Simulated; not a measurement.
# AgBr (model cell, started as NiAs type): from the cell to its phonons, part 3 of 3

Aim: the vibrations of AgBr (model cell, started as NiAs type), their spectra, and whether the structure is stable.

DFT PBE, scalar-relativistic, plane waves, PAW.

So far. Step 3 (Relaxing to small forces for the phonons): The forces vanish by symmetry and the pressure is -0.003 GPa, within the tolerances set. The cell now holds 25.07 Å³/atom. Step 4 (Modes at Γ): Before it was imposed, the acoustic sum rule was missed by 8.3e-5 eV/Å² and the charge sum rule by 0.0078 e. Small misses are needed for a sound result but don't prove that mesh and cutoff are converged. The lowest optical mode is real, 41.0 cm⁻¹. The relaxed cell has a = 4.267, c = 6.360 Å (conventional setting).

The structure was built from a prototype and need not be the compound's stable phase.

## (5) Response at finite wavevector

The mesh has a single point along some directions, so zone-edge points there are not solved. Linear response on a 2×2×1 q mesh gives force constants as far as a supercell of that size would, and the tensors from the zone-centre run are typed in so that the long-range dipole term is interpolated apart.

File input.yaml:

```yaml
crystal:
  lattice:
    - [4.2672195543, 0.0, 0.0]
    - [-2.1336097772, 3.6955205375, 0.0]
    - [0.0, 0.0, 6.3603136227]
  atoms:
    - { symbol: Ag, position: [0.0, 0.0, 0.0] }
    - { symbol: Ag, position: [0.0, 0.0, 0.5] }
    - { symbol: Br, position: [0.3333333333, 0.6666666667, 0.25] }
    - { symbol: Br, position: [0.6666666667, 0.3333333333, 0.75] }
kpoints:
  mp_grid: { grid: [6, 6, 4] }
hamiltonian:
  xc: pbe
scf:
  occupations: { method: fixed }
output:
  eigenvalues: true
phonons:
  method: dfpt
  qmesh: [2, 2, 1]
  temperatures: { t_max: 1000, t_step: 50 }
  qpath:
    path:
      - [[0.0, 0.0, 0.0], [0.5, 0.0, 0.0], [0.33333333, 0.33333333, 0.0], [0.0, 0.0, 0.0], [0.0, 0.0, 0.5], [0.5, 0.0, 0.5], [0.33333333, 0.33333333, 0.5], [0.0, 0.0, 0.5]]
      - [[0.5, 0.0, 0.5], [0.5, 0.0, 0.0]]
      - [[0.33333333, 0.33333333, 0.5], [0.33333333, 0.33333333, 0.0]]
    npoints: 10
  non_analytic_term:
    high_frequency_dielectric_tensor: [[5.9873, 0.0, 0.0], [0.0, 5.9873, 0.0], [0.0, 0.0, 5.8506]]
    born_effective_charges:
      - { species: Ag, tensor: [[1.5598, 0.0, 0.0], [0.0, 1.5598, 0.0], [0.0, 0.0, 1.4492]] }
      - { species: Ag, tensor: [[1.5598, 0.0, 0.0], [0.0, 1.5598, 0.0], [0.0, 0.0, 1.4492]] }
      - { species: Br, tensor: [[-1.5598, 0.0, 0.0], [0.0, -1.5598, 0.0], [0.0, 0.0, -1.4492]] }
      - { species: Br, tensor: [[-1.5598, 0.0, 0.0], [0.0, -1.5598, 0.0], [0.0, 0.0, -1.4492]] }
    source: "zone-centre run at this cell"
```

Launch:

```bash
dft run input.yaml --threads 4 --pin off --max-ram 7168MiB --backend cpu --events-out ev --progress --plain --runs-dir out
```

Numbers of over 12 decimals in the logs are rounded to 6 here.

The log of the run:

```text
Warning: phonons: the dynamical matrix that this run interpolates holds no multipole term above the dipole-dipole one, and a site of this crystal is no centre of inversion, so its interpolated transverse optical and acoustic branches and sound speeds can stay off near Gamma, and the density of states and the thermodynamics with them. What a run solves at a wave vector of phonons.qpoints, Gamma apart, where the deck admits one, is free of this, and under fd what a larger phonons.supercell samples
[...]
Crystal: 4 atoms, lattice volume = 100.300 Å³
Basis set: ecut = 420 eV, 1959 PW (Γ), exchange–correlation on 60×60×96 points (8 copies of the dense FFT grid, shifted against one another)
Bands: 32, of which v1, the nominal top of the filled ones, is band 26 counted from 1 (25 counted from 0)
Symmetry: 24 space group operations
k-points: 21 of 144
[...]
SCF iter   1: F=—  HF=-20748.734399 eV  |F-HF|=—  |Δ(HF+E_count)|=         —  Δρ=9.91e-4  dr2=7.76e-4  ethr=1.77e-3  ⟨swp⟩=4.9  Hψ=2222  notcnv=0  defer=83
[...]
SCF iter  10: F=-20748.736076 eV  HF=-20748.736076 eV  |F-HF|=7.28e-12  |Δ(HF+E_count)|=  2.55e-11  Δρ=1.96e-8  dr2=2.97e-13  ethr=1.00e-12  ⟨swp⟩=12.7  Hψ=4255  notcnv=0
SCF 1 converged in 10 iterations: F = -20748.736076 eV  dr2 = 2.97e-13
[...]
NSCF: frozen V_eff on 21 k-points
[...]
DFPT response loops at q = (0, 0, 0) (fractional): preconditioner auto → Resta (q_TF=auto, 2.445 Å⁻¹)  ε∞=9.9 (no band partly filled); β = 1.00, the filter's whole step (`scf.mixing.beta` (0.50) is not read by the response loops at its default; to damp them type it under 1.00, their step now; it binds the ground state too); Broyden in place of MSR1
[...]
SCF converged after 10 iterations
Free energy (F): -20748.736076 eV
[...]
Internal energy: -20748.736076 eV  (E = F + TS)
E sigma→0 (E₀):  -20748.736076 eV
Fermi energy:    7.157056 eV
[...]
--- Band table (eV; the first three rows and the last of 21) ---
  k-point 0: bands = [... 22 lower, 5.8014, 5.8406, 7.1391, 7.1391, 7.7658, 10.7495, 14.1209, 14.1209, ... 2 higher]
  k-point 1: bands = [... 22 lower, 5.9031, 5.9031, 6.9863, 6.9863, 8.6244, 10.6274, 14.1665, 14.2561, ... 2 higher]
  k-point 2: bands = [... 22 lower, 6.5466, 6.5466, 6.5466, 6.5466, 9.8762, 9.8762, 14.7424, 14.7424, ... 2 higher]
  k-point 20: bands = [... 22 lower, 5.2592, 5.2592, 7.0788, 7.0788, 11.2871, 11.2871, 12.6888, 12.6888, ... 2 higher]
--- Phonons (Γ-DFPT): 4 representative perturbations + reference (Σ response iterations 12) ---
  ASR residual: 4.984e-5 → 0.000e0 eV/Å²; symmetrization residual: 1.912e-6 eV/Å²
  ASR residual per site (eV/Å²): 4.98e-5 4.98e-5 1.53e-5 1.53e-5
[...]
--- Phonons (arbitrary-q DFPT): 2 irreducible q on the 2×2×1 mesh ---
  q = [0.0000, 0.0000, 0.0000] (star 1, of the zone-centre solve; hermiticity 1.75e-6, symmetrization 2.87e-10): -0.00 -0.00 -0.00 40.98 43.47 43.47 56.74 56.74 74.80 74.80 79.74 118.09
  q = [0.0000, -0.5000, 0.0000] (star 3, 6 solved perturbations in 258 linear systems a pass and spin channel, the states on 47 of 144 k-point pairs; hermiticity 5.68e-6, symmetrization 4.66e-10): 28.68 29.29 33.06 42.14 45.30 49.26 54.89 87.28 99.87 100.78 115.52 119.74
  sum rule: each row above includes the acoustic sum rule's correction from the zone centre's row sums; it moved no ω² by more than (0.35 cm⁻¹)²
  mesh force constants: q→R imaginary residual 2.04e-17; ASR residual 4.984e-5 → 0.000e0 eV/Å²; symmetrization residual 2.665e-15 eV/Å²
  interpolated dispersion: 94 rows × 12 modes
  density of states and harmonic sums: on the 18×18×10 q-mesh, interpolated from the force constants of a 2×2×1 supercell (with the dipole–dipole term of supplied tensors)
  largest difference from the sums on the solved wave vectors: F 1.49e-1 eV, S 2.05e-4 and C_V 5.53e-5 eV/K
  zero-point energy: 0.049113 eV/cell   skipped modes (ω ≤ 0): 26, of them read as no rigid motion or as one in doubt: 23 (1.068e-1 modes/cell left out, lowest -30.01 cm⁻¹)   left out of the sums: 8.98e-3 of the cell's modes: C_V's classical limit lies that fraction below 3 k_B per atom; for a crystal, a wire or a layer, F and S can be off by more, and a phonons.interpolated_qmesh denser along its periods is the remedy for the sampling
```

Run time: 1.8 min. Hardware: 4 threads of Arm Neoverse N1, shared host; peak memory 0.74 GiB.

Numbers from this step:

* sum-rule residual before enforcement: 4.98e-5 eV/Å²
* lowest mode on the q mesh (acoustic modes at Γ apart): 28.68 cm⁻¹
* highest frequency at a solved wavevector (no LO-TO term at Γ): 119.7 cm⁻¹

Frequencies (cm⁻¹) solved at each irreducible wavevector; negative means imaginary. Frequencies by wavevector, by row:

```csv
q in reciprocal lattice units,star,mode 1,mode 2,mode 3,mode 4,mode 10,mode 11,mode 12
0 0 0,1,0,0,0,41,74.8,79.7,118.1
0 -0.5 0,3,28.7,29.3,33.1,42.1,100.8,115.5,119.7
```

Symmetry leaves 2 wavevectors to solve. The lowest mode among them, the acoustic zeros apart, lies at q = (0, -0.5, 0) and is real, 28.7 cm⁻¹.

## (6) Isotope substitution, element Ag, natural mass 107.868 amu

An isotope changes the mass and not the force constants, so no new electronic calculation is needed; the shifts show which modes move this element.

The same force constants with the mass of Ag changed from 107.868 to 108.905 u (phonopy, no LO-TO term). Both lists are sorted by frequency; levels can cross, so a row need not hold one and the same mode. Modes under 3 cm⁻¹ are left out. Isotope shifts, by row:

```csv
q,rank,natural mass (cm⁻¹),changed mass (cm⁻¹)
0 0 0,4,40.98,40.9
0 0 0,5,43.47,43.27
0 0 0,6,43.47,43.27
0 0 0,7,56.74,56.74
0 0 0,8,56.74,56.74
0 0 0,9,74.8,74.65
0 0 0,10,74.8,74.65
0 0 0,11,79.74,79.36
0 0 0,12,118.1,118.1
0 -0.5 0,1,28.68,28.55
0 -0.5 0,2,29.29,29.17
0 -0.5 0,3,33.06,32.94
0 -0.5 0,4,42.14,42.14
0 -0.5 0,5,45.3,45.1
0 -0.5 0,6,49.26,49.03
0 -0.5 0,7,54.89,54.89
0 -0.5 0,8,87.28,86.87
0 -0.5 0,9,99.87,99.82
0 -0.5 0,10,100.8,100.7
0 -0.5 0,11,115.5,115.4
0 -0.5 0,12,119.7,119.7
```

A mode of this element alone would shift by -0.48 %. The highest zone-centre frequency without the field goes from 118.1 to 118.1 cm⁻¹ (+0.0 %). The product of the frequency ratios over all optical modes at Γ is 0.980; the product rule, (m/m′)^(3k/2) (M′/M)^(3/2) with k = 2 such atoms and M the mass of the cell, gives 0.980.

## (7) Isotope substitution, element Br, natural mass 79.904 amu

The same for Br, from 79.90 to 80.92 u.

The same force constants with the mass of Br changed from 79.904 to 80.916 u (phonopy, no LO-TO term). Both lists are sorted by frequency; levels can cross, so a row need not hold one and the same mode. Modes under 3 cm⁻¹ are left out. Isotope shifts, by row:

```csv
q,rank,natural mass (cm⁻¹),changed mass (cm⁻¹)
0 0 0,4,40.98,40.84
0 0 0,5,43.47,43.47
0 0 0,6,43.47,43.47
0 0 0,7,56.74,56.38
0 0 0,8,56.74,56.38
0 0 0,9,74.8,74.54
0 0 0,10,74.8,74.54
0 0 0,11,79.74,79.74
0 0 0,12,118.1,117.3
0 -0.5 0,1,28.68,28.67
0 -0.5 0,2,29.29,29.25
0 -0.5 0,3,33.06,33.02
0 -0.5 0,4,42.14,41.88
0 -0.5 0,5,45.3,45.28
0 -0.5 0,6,49.26,49.26
0 -0.5 0,7,54.89,54.54
0 -0.5 0,8,87.28,87.27
0 -0.5 0,9,99.87,99.32
0 -0.5 0,10,100.8,100.3
0 -0.5 0,11,115.5,115
0 -0.5 0,12,119.7,119
```

A mode of this element alone would shift by -0.63 %. The highest zone-centre frequency without the field goes from 118.1 to 117.3 cm⁻¹ (-0.6 %). The product of the frequency ratios over all optical modes at Γ is 0.971; the product rule, (m/m′)^(3k/2) (M′/M)^(3/2) with k = 2 such atoms and M the mass of the cell, gives 0.971.

## (8) Results

```json
{
 "space group after relaxation (within 0.01 Å)": "P6_3/mmc",
 "volume per atom": "25.1 Å³",
 "gap on the k-mesh": "0.609 eV",
 "highest optical mode at the zone centre (no LO-TO term)": "118 cm⁻¹",
 "top of the zone-centre spectrum with the field": "120 cm⁻¹",
 "lowest optical zone-centre mode": "41.0 cm⁻¹",
 "mean high-frequency dielectric constant": "5.94",
 "mean static dielectric constant": "21.0",
 "largest Born charge (third of the trace)": "1.52 e",
 "lowest mode on the q mesh (acoustic modes at Γ apart)": "28.7 cm⁻¹",
 "imaginary modes on the 2×2×1 q mesh": "none"
}
```

What this shows: The structure is a minimum as far as tested: no mode is imaginary at the 2 irreducible wavevectors of the 2×2×1 mesh, and the softest away from the acoustic zeros lies at 29 cm⁻¹. Without the field, the optical modes at Γ span 41 to 118 cm⁻¹. The highest mode in this list at Γ, 118.1 cm⁻¹, is mostly motion of Br (100 % of the kinetic energy). With the macroscopic field of the longitudinal modes the top of the zone-centre spectrum lies at 120 cm⁻¹, against 118 cm⁻¹ without it. Lattice motion raises the mean dielectric constant from 5.942 to 21.05. The strongest infrared line is at 75 cm⁻¹. Averaged over orientations, the strongest Raman line at 532 nm and 300 K is at 57 cm⁻¹. The tensors are the static, non-resonant ones, while 532 nm light (2.33 eV) lies above the computed gap. With the field response the log warns that the k mesh is coarse for the force constants too, so the frequencies may not be converged. The q mesh is too sparse to interpolate, so only the solved wavevectors are given. The program warns that the interpolation holds no quadrupole term, so branches close to Γ can be off in this crystal. The starting cell was built on a prototype and not taken from a measurement, so the phase need not exist. These are harmonic frequencies at zero temperature: anharmonic shifts, linewidths and thermal expansion are left out.

[Logs are printed without paths, hosts, clocks, repeated set-up lines and the standing remarks that a program may print on its own settings, such as how far it seeks lower states.]

[Hosts, paths, dates, database ids (printed as entryN), source tags and the programs' standing remarks are cut or masked in the printed files.]
